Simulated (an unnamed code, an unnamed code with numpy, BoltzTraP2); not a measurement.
# Band extrema and thermoelectric coefficients of LuGaAs2 (invented, CuAu-ordered zincblende type), part 2 of 2

How do electrons and holes move in LuGaAs2 (invented, CuAu-ordered zincblende type)? Find the band edges, their curvature and the transport coefficients against doping.

unnamed code; DFT PBEsol, scalar-relativistic, plane waves, PAW.

So far, gap on the ground-state mesh (eV): step 3 (rough relaxation) 0.101; step 4 (relaxation) 0.0815; step 9 (curvature at the band edges) 0.0815.

### 10. Boltzmann transport at constant relaxation time

Boltzmann transport with one relaxation time: doping only moves the chemical potential, and τ drops out of the Seebeck and Hall coefficients.

This step: DFT PBEsol, scalar-relativistic, plane waves, PAW (unnamed code with numpy post-processing).

Numbers from this step:

```yaml
hole_density_of_states_mass_at_300_k: 1.73 m_e, all valleys
electron_density_of_states_mass_at_300_k: 0.152 m_e, all valleys; rough where light
gap_used: 0.0815 eV
```

Rigid bands, constant relaxation time; rows that the mesh does not resolve are left out; y agrees with x. Transport, by row, the first 40 of 46 rows:

```tsv
T (K)	doping (cm^-3, + holes)	mu - E_VBM (eV)	S x (uV/K)	S z (uV/K)	sigma/tau x (1/(Ω m s))	sigma/tau z (1/(Ω m s))	kappa_e/tau x (W/(m K s))	kappa_e/tau z (W/(m K s))	S² sigma/tau x (W/(m K² s))	S² sigma/tau z (W/(m K² s))	R_H, B along z (cm³/C)	Lorenz number (1e-8 V²/K²)	conductivity mass (m_e)	minority/majority carriers	mean S with tau ~ 1/DOS (uV/K)
300	-1.00e21	0.7683	-18.7	-19.5	5.72e19	7.23e19	4.19e14	5.05e14	1.99e10	2.74e10	-0.0048	2.4	0.453	7.10e-15	-1.7
300	-3.00e20	0.4753	-31.6	-33.5	2.24e19	2.89e19	1.61e14	2.07e14	2.24e10	3.25e10	-0.0258	2.39	0.344	2.00e-9	-12.7
300	-1.00e20	0.322	-54.3	-66.2	9.52e18	1.09e19	6.68e13	7.41e13	2.81e10	4.80e10	-0.088	2.31	0.282	2.20e-6	-26.2
300	-3.00e19	0.2285	-85.1	-123.9	3.98e18	3.33e18	2.82e13	2.34e13	2.88e10	5.11e10	-0.276	2.36	0.225	2.80e-4	-3.6
300	-1.00e18	0.1016	-163.1	-112.3	4.77e17	2.71e17	7.13e12	8.75e12	1.27e10	3.42e9	-2.78	6.26	-	0.53	-132.2
300	-1.00e17	0.093	-154.2	-61.2	3.92e17	2.38e17	7.79e12	9.70e12	9.31e9	8.91e8	-3.25	8.25	-	0.94	-149.8
300	1.00e17	0.0911	-150.6	-47.5	3.76e17	2.32e17	7.98e12	9.90e12	8.53e9	5.25e8	-3.35	8.75	-	0.94	-153.7
300	1.00e18	0.0834	-126.5	20.6	3.20e17	2.18e17	8.90e12	1.06e13	5.12e9	92400000	-3.64	11	-	0.55	-170.2
300	3.00e18	0.0695	-38.3	161	2.60e17	2.27e17	1.06e13	1.06e13	3.81e8	5.89e9	-3.39	14.2	-	0.21	-198.9
300	1.00e19	0.0426	199.5	301.3	3.02e17	4.16e17	9.94e12	7.56e12	1.20e10	3.77e10	-0.428	8.97	0.855	0.03	-219.2
300	3.00e19	0.0118	250.6	265.1	7.02e17	1.12e18	7.36e12	8.22e12	4.41e10	7.88e10	0.294	3.03	1.01	0.0033	-63.6
300	1.00e20	-0.03	177.2	178	2.25e18	3.65e18	1.42e13	2.22e13	7.06e10	1.16e11	0.112	2.07	1.04	2.00e-4	95.7
300	3.00e20	-0.0862	107.3	107.2	6.54e18	1.07e19	4.27e13	6.81e13	7.52e10	1.22e11	0.037	2.16	1.07	7.50e-6	68.6
300	1.00e21	-0.1954	57.7	52.1	2.07e19	3.30e19	1.47e14	2.24e14	6.89e10	8.94e10	0.00975	2.32	1.14	3.30e-8	29.8
600	-1.00e21	0.7601	-39.6	-33.2	5.70e19	7.04e19	8.61e14	1.02e15	8.93e10	7.78e10	-0.00483	2.48	0.459	6.90e-8	-1.2
600	-3.00e20	0.466	-62.6	-65.3	2.20e19	2.82e19	3.07e14	3.77e14	8.62e10	1.20e11	-0.0255	2.28	0.351	6.80e-5	-25.5
600	-1.00e20	0.3063	-101.4	-118.8	9.19e18	1.06e19	1.26e14	1.38e14	9.45e10	1.49e11	-0.0867	2.24	0.293	0.0045	-41.4
600	-3.00e19	0.2031	-139.4	-168.1	3.86e18	3.72e18	7.19e13	8.39e13	7.51e10	1.05e11	-0.251	3.32	-	0.099	-51.3
600	-1.00e19	0.1572	-138.5	-144.3	2.44e18	2.22e18	7.45e13	1.02e14	4.67e10	4.61e10	-0.403	5.9	-	0.44	-74.8
600	-3.00e18	0.1401	-124.9	-108.9	2.06e18	1.89e18	8.08e13	1.14e14	3.22e10	2.24e10	-0.459	7.63	-	0.79	-87.2
600	-1.00e18	0.1353	-118.9	-95.4	1.98e18	1.82e18	8.30e13	1.17e14	2.80e10	1.66e10	-0.471	8.17	-	0.92	-90.9
600	-1.00e17	0.1332	-115.9	-88.9	1.94e18	1.80e18	8.40e13	1.19e14	2.61e10	1.42e10	-0.476	8.42	-	0.99	-92.5
600	1.00e17	0.1327	-115.2	-87.4	1.93e18	1.79e18	8.42e13	1.19e14	2.56e10	1.37e10	-0.477	8.48	-	0.99	-92.9
600	1.00e18	0.1306	-112	-80.6	1.90e18	1.77e18	8.53e13	1.21e14	2.38e10	1.15e10	-0.481	8.72	-	0.92	-94.6
600	3.00e18	0.126	-104	-64.7	1.83e18	1.72e18	8.76e13	1.23e14	1.98e10	7.19e9	-0.488	9.27	-	0.79	-98.4
600	1.00e19	0.111	-69.6	-4.2	1.64e18	1.62e18	9.55e13	1.30e14	7.94e9	28800000	-0.486	10.9	-	0.47	-116
600	3.00e19	0.0773	47.9	139.1	1.50e18	1.78e18	1.06e14	1.24e14	3.44e9	3.44e10	-0.307	11.7	-	0.15	-143.8
600	1.00e20	0.0156	200.9	226.6	2.45e18	3.70e18	8.30e13	8.79e13	9.89e10	1.90e11	0.0317	4.93	1	0.017	-96.2
600	3.00e20	-0.0596	177.5	172.8	6.43e18	1.02e19	9.67e13	1.25e14	2.02e11	3.03e11	0.032	2.31	1.1	0.0014	50.1
600	1.00e21	-0.1799	110.6	95.6	2.04e19	3.08e19	2.72e14	3.59e14	2.49e11	2.81e11	0.00917	2.11	1.18	4.20e-5	51.3
900	-1.00e21	0.7447	-63.2	-52.4	5.67e19	6.90e19	1.33e15	1.49e15	2.27e11	1.90e11	-0.00483	2.53	0.464	2.30e-5	-3.5
900	-3.00e20	0.4501	-92.3	-94.3	2.16e19	2.73e19	4.56e14	5.37e14	1.83e11	2.43e11	-0.0248	2.29	0.361	0.0033	-37.8
900	-1.00e20	0.2876	-128.8	-141	9.38e18	1.11e19	2.49e14	3.00e14	1.56e11	2.20e11	-0.076	2.97	-	0.075	-68.5
900	-3.00e19	0.2043	-126.3	-131	5.54e18	6.22e18	2.60e14	3.46e14	8.83e10	1.07e11	-0.134	5.57	-	0.44	-90.5
900	-1.00e19	0.1793	-110.5	-105.7	4.76e18	5.35e18	2.82e14	3.84e14	5.82e10	5.98e10	-0.15	7.09	-	0.76	-98.9
900	-3.00e18	0.1708	-102.4	-93.4	4.54e18	5.12e18	2.92e14	3.97e14	4.77e10	4.47e10	-0.154	7.67	-	0.92	-101.9
900	-1.00e18	0.1684	-99.8	-89.6	4.49e18	5.06e18	2.94e14	4.01e14	4.47e10	4.06e10	-0.155	7.83	-	0.97	-102.8
900	-1.00e17	0.1673	-98.6	-87.8	4.46e18	5.03e18	2.95e14	4.03e14	4.34e10	3.88e10	-0.155	7.91	-	1	-103.2
900	1.00e17	0.1671	-98.3	-87.4	4.46e18	5.03e18	2.96e14	4.03e14	4.31e10	3.84e10	-0.155	7.93	-	1	-103.3
900	1.00e18	0.166	-97.1	-85.6	4.43e18	5.00e18	2.97e14	4.05e14	4.18e10	3.67e10	-0.155	8	-	0.97	-103.7
```

Mean of the diagonal. Seebeck coefficient against p-type doping:

```tsv
p-type doping (cm^-3)	300 K (μV/K)	600 K (μV/K)	900 K (μV/K)
1.0e17	-116	-106	-94.7
1.0e18	-77.4	-102	-93.3
3.0e18	28.1	-90.9	-90.1
1.0e19	233	-47.8	-77.9
3.0e19	256	78.3	-37.8
1.0e20	178	210	96.4
3.0e20	107	176	188
1.0e21	55.8	106	143
```

The density of states has structure finer than the step of the table below, so its rows give means over 0.1 eV, whole bins alone (the curve runs from -1.5 to 1.58 eV). Peaks (eV: height): -1.34: 5.30, -0.88: 6.56, -0.52: 7.55.

Table of density of states by energy, zero at the valence-band maximum; means over each step:

energy (eV), density of states (states/eV/cell) and a bar:
```
     -1.4       4.98 #######################
     -1.3       4.37 ####################
     -1.2       3.35 ################
     -1.1       2.75 #############
     -1.0       2.78 #############
     -0.9       4.25 ####################
     -0.8       2.31 ###########
     -0.7       2.63 ############
     -0.6       5.38 #########################
     -0.5       6.43 ##############################
     -0.4       2.45 ###########
     -0.3       1.24 ######
     -0.2       0.88 ####
     -0.1       0.55 ###
      0.0       0.12 #
      0.1       0.01 
      0.2       0.03 
      0.3       0.09 
      0.4       0.14 #
      0.5       0.19 #
      0.6       0.24 #
      0.7       0.30 #
      0.8       0.38 ##
      0.9       0.48 ##
      1.0       0.79 ####
      1.1       1.02 #####
      1.2       1.29 ######
      1.3       1.71 ########
      1.4       2.10 ##########
      1.5       2.72 #############
```

The hot, lightly doped rows show conduction by both carriers. Its onset is set by the gap, which a semilocal level does not get right.

Settings: bands on 14×14×10 points, 1389 star functions (5 a point), sums on 81×81×55; no shift of the gap.

The thermal density-of-states mass of electrons, 0.15 mₑ, differs from 0.13 mₑ from the curvature and the valley count: higher valleys or non-parabolic bands add states within kT.

### 11. The same bands in BoltzTraP2

BoltzTraP2 reads the same dense bands, as an independent check.

This step: DFT PBEsol, scalar-relativistic, plane waves, PAW; rigid bands, constant relaxation time (BoltzTraP2 26.3.1).

Run with:

```bash
$ btp2 -vv -n 2 interpolate -m 8 -e -0.1 -E 0.1 boltztrap.boltztrap
$ btp2 -vv -n 2 integrate interpolation.bt2 300:1000:300
```

The job ended after 2.4 s (2 threads of AMD EPYC 9R45, shared host; peak memory 4.5 GiB).

Resolved: 1.6 or more steps of the interpolation mesh to the thermal or Fermi wavevector, and some 400 points in the thermal shell; interpolated between the rows of .condtens and .halltens to the stated doping; y agrees with x. Transport, by row:

```tsv
T (K)	doping (cm^-3, + holes)	mu - E_VBM (eV)	S x (uV/K)	S z (uV/K)	sigma/tau x (1/(Ω m s))	sigma/tau z (1/(Ω m s))	kappa_e/tau x (W/(m K s))	kappa_e/tau z (W/(m K s))	R_H xyz, B along z (cm³/C)	resolved by the mesh
300	-1.00e21	0.7678	-26.5	10	5.88e19	7.87e19	3.94e14	4.53e14	-0.00463	yes
300	-3.00e20	0.475	-36.6	-23.4	2.21e19	2.79e19	1.64e14	2.18e14	-0.0256	no
300	-1.00e20	0.321	-46.4	-54	8.93e18	1.06e19	7.33e13	7.80e13	-0.093	no
300	-3.00e19	0.2288	-103.9	-125.9	3.86e18	3.44e18	2.56e13	2.36e13	-0.285	no
300	-1.00e19	0.1691	-107.6	-166.6	1.66e18	1.09e18	1.43e13	1.02e13	-0.763	no
300	-1.00e18	0.1046	-159	-127.8	5.24e17	2.70e17	6.63e12	8.51e12	-2.56	no
300	1.00e18	0.0838	-130.3	27.6	3.24e17	2.09e17	8.53e12	1.05e13	-3.64	no
300	1.00e19	0.0423	202.2	305.9	2.94e17	4.18e17	9.84e12	7.23e12	-0.459	yes
300	3.00e19	0.0114	253	264.5	6.91e17	1.14e18	7.32e12	8.23e12	0.282	yes
300	1.00e20	-0.0303	179.2	177.2	2.23e18	3.69e18	1.40e13	2.23e13	0.111	no
300	3.00e20	-0.0862	108	106.4	6.52e18	1.07e19	4.28e13	6.83e13	0.037	yes
300	1.00e21	-0.1957	58.5	52.8	2.08e19	3.32e19	1.48e14	2.22e14	0.0097	yes
600	-1.00e21	0.7601	-40.3	-28.9	5.70e19	7.11e19	8.59e14	1.01e15	-0.00483	yes
600	-3.00e20	0.4661	-62.5	-65.1	2.21e19	2.82e19	3.06e14	3.81e14	-0.0253	yes
600	-1.00e20	0.3061	-101.5	-117.4	9.13e18	1.06e19	1.26e14	1.41e14	-0.0875	no
600	-3.00e19	0.2032	-142.4	-166.5	3.81e18	3.78e18	7.08e13	8.39e13	-0.254	no
600	-1.00e19	0.1576	-140.3	-145.3	2.39e18	2.25e18	7.44e13	1.01e14	-0.408	no
600	-1.00e18	0.1397	-124.1	-108.2	2.02e18	1.91e18	8.11e13	1.14e14	-0.465	no
600	1.00e18	0.1306	-111.1	-81.7	1.86e18	1.78e18	8.54e13	1.20e14	-0.486	no
600	1.00e19	0.1102	-65.1	-2.3	1.61e18	1.64e18	9.56e13	1.31e14	-0.486	no
600	3.00e19	0.077	51.5	137.8	1.49e18	1.79e18	1.05e14	1.24e14	-0.3	yes
600	1.00e20	0.0154	202.5	226	2.44e18	3.71e18	8.22e13	8.84e13	0.0315	yes
600	3.00e20	-0.0597	178.1	172.6	6.43e18	1.02e19	9.62e13	1.26e14	0.032	yes
600	1.00e21	-0.1801	110.5	95.7	2.04e19	3.08e19	2.72e14	3.59e14	0.00915	yes
900	-1.00e21	0.7447	-63.4	-52.1	5.67e19	6.90e19	1.33e15	1.49e15	-0.00484	yes
900	-3.00e20	0.4502	-92.3	-94.3	2.16e19	2.73e19	4.55e14	5.37e14	-0.0248	yes
900	-1.00e20	0.2875	-129.4	-140.4	9.35e18	1.11e19	2.48e14	3.01e14	-0.0763	no
900	-3.00e19	0.2048	-127.1	-130.2	5.52e18	6.28e18	2.59e14	3.46e14	-0.135	no
900	-1.00e19	0.1811	-112.5	-107.2	4.78e18	5.44e18	2.81e14	3.81e14	-0.15	no
900	-1.00e18	0.1683	-100.1	-89	4.46e18	5.09e18	2.94e14	4.01e14	-0.155	no
900	1.00e18	0.166	-97.3	-85	4.40e18	5.04e18	2.97e14	4.05e14	-0.156	no
900	1.00e19	0.154	-81.6	-63.1	4.16e18	4.80e18	3.10e14	4.22e14	-0.157	no
900	3.00e19	0.1336	-47.3	-18.2	3.84e18	4.53e18	3.32e14	4.45e14	-0.15	yes
900	1.00e20	0.075	84.9	121.4	3.80e18	4.99e18	3.48e14	4.22e14	-0.0656	yes
900	3.00e20	-0.0144	188.5	188.1	6.61e18	9.65e18	2.68e14	3.06e14	0.0146	yes
900	1.00e21	-0.148	148.7	130.2	1.90e19	2.70e19	3.56e14	4.43e14	0.00866	yes
```

Where its mesh resolves the carriers it lies within 5 µV/K of the own sums, in the mean over directions.

### 12. Transport again, with the gap or the interpolation changed

Another number of star functions tests whether the interpolation has settled.

This step: DFT PBEsol, scalar-relativistic, plane waves, PAW (unnamed code with numpy post-processing).

This step gave:

```yaml
electron_density_of_states_mass_at_300_k: 0.149 m_e, all valleys; rough where light
```

Mean of the diagonal. Table of Seebeck coefficient by n-type doping:

```tsv
n-type doping (cm^-3)	300 K (μV/K)	600 K (μV/K)	900 K (μV/K)
1.0e17	-124	-107	-95.1
1.0e18	-147	-111	-96.5
3.0e18	-	-120	-99.5
1.0e19	-131	-141	-109
3.0e19	-97.8	-149	-128
1.0e20	-58.3	-107	-133
3.0e20	-32	-63.4	-92.9
1.0e21	-17.9	-37.5	-59.7
```

Mean of the diagonal. The Seebeck coefficient by p-type doping:

```tsv
p-type doping (cm^-3)	300 K (μV/K)	600 K (μV/K)	900 K (μV/K)
1.0e17	-117	-106	-94.8
1.0e18	-78	-102	-93.4
3.0e18	28.9	-91	-90.1
1.0e19	235	-47.8	-78
3.0e19	256	78.6	-37.8
1.0e20	177	210	96.5
3.0e20	107	176	188
1.0e21	55.8	106	143
```

The hot, lightly doped rows show conduction by both carriers. Its onset is set by the gap, which a semilocal level does not get right.

Settings: bands on 14×14×10 points, 3166 star functions (12 a point), sums on 112×112×72; no shift of the gap.

For p-type 1e18 cm⁻³ at 900 K the Seebeck coefficient goes from -93 to -93 µV/K.

### 13. Outcome

```json
{
  "gap": "0.082 eV, indirect",
  "valence-band maximum": "Z",
  "conduction-band minimum": "Γ",
  "electron masses (mₑ)": "0.0982, 0.0982, 0.234",
  "hole masses along [100], from the top branch down (mₑ)": "2.9, 0.311",
  "hole masses along [001], from the top branch down (mₑ)": "0.72, 0.72",
  "Seebeck coefficient at 300 K, p-type 1e19 cm⁻³ (x, y, z)": "200, 200, 301 µV/K"
}
```

**Reading.** LuGaAs2 (invented, CuAu-ordered zincblende type) has an indirect gap of 0.08 eV at this level, from Z to Γ. The conduction valley is anisotropic: its heaviest mass is 2.4 times its lightest. It turns non-parabolic quickly (1.2 per eV), so the mass rises with filling. A second conduction valley lies only 0.114 eV higher and fills at high doping or temperature. The valence top is 2-fold degenerate, so holes have several branches whose masses depend on direction. At 1e20 cm⁻³ and 300 K the power factor over τ is larger for holes, by a factor of 2.5; equal relaxation times are assumed, which favours heavy bands. At low doping and high temperature, carriers excited across this gap cut the Seebeck coefficient and raise the Lorenz number. BoltzTraP2 and the finer own interpolation differ by 0 µV/K in the median over 17 shared points, 5 at most. The order of the valleys is fragile: by their volume potentials in PBEsol the M valley drops below the Γ valley at a volume change of about -3.8 %. Semilocal functionals usually give gaps that are too small, and light masses that are too light along with them. Spin–orbit coupling is left out, which can shift and split bands of the heavier elements. The structure was built on a prototype and is not known to exist; its stability against other structures was not tested.

[Launcher and loader lines and one remark on files are left out of these logs.]

[Logs are printed without paths, hosts, clocks, repeated set-up lines and the standing remarks that a program may print on its own settings, such as how far it seeks lower states.]

[Hosts, paths, dates, database ids (printed as entryN), source tags and the programs' standing remarks are cut or masked in the printed files.]
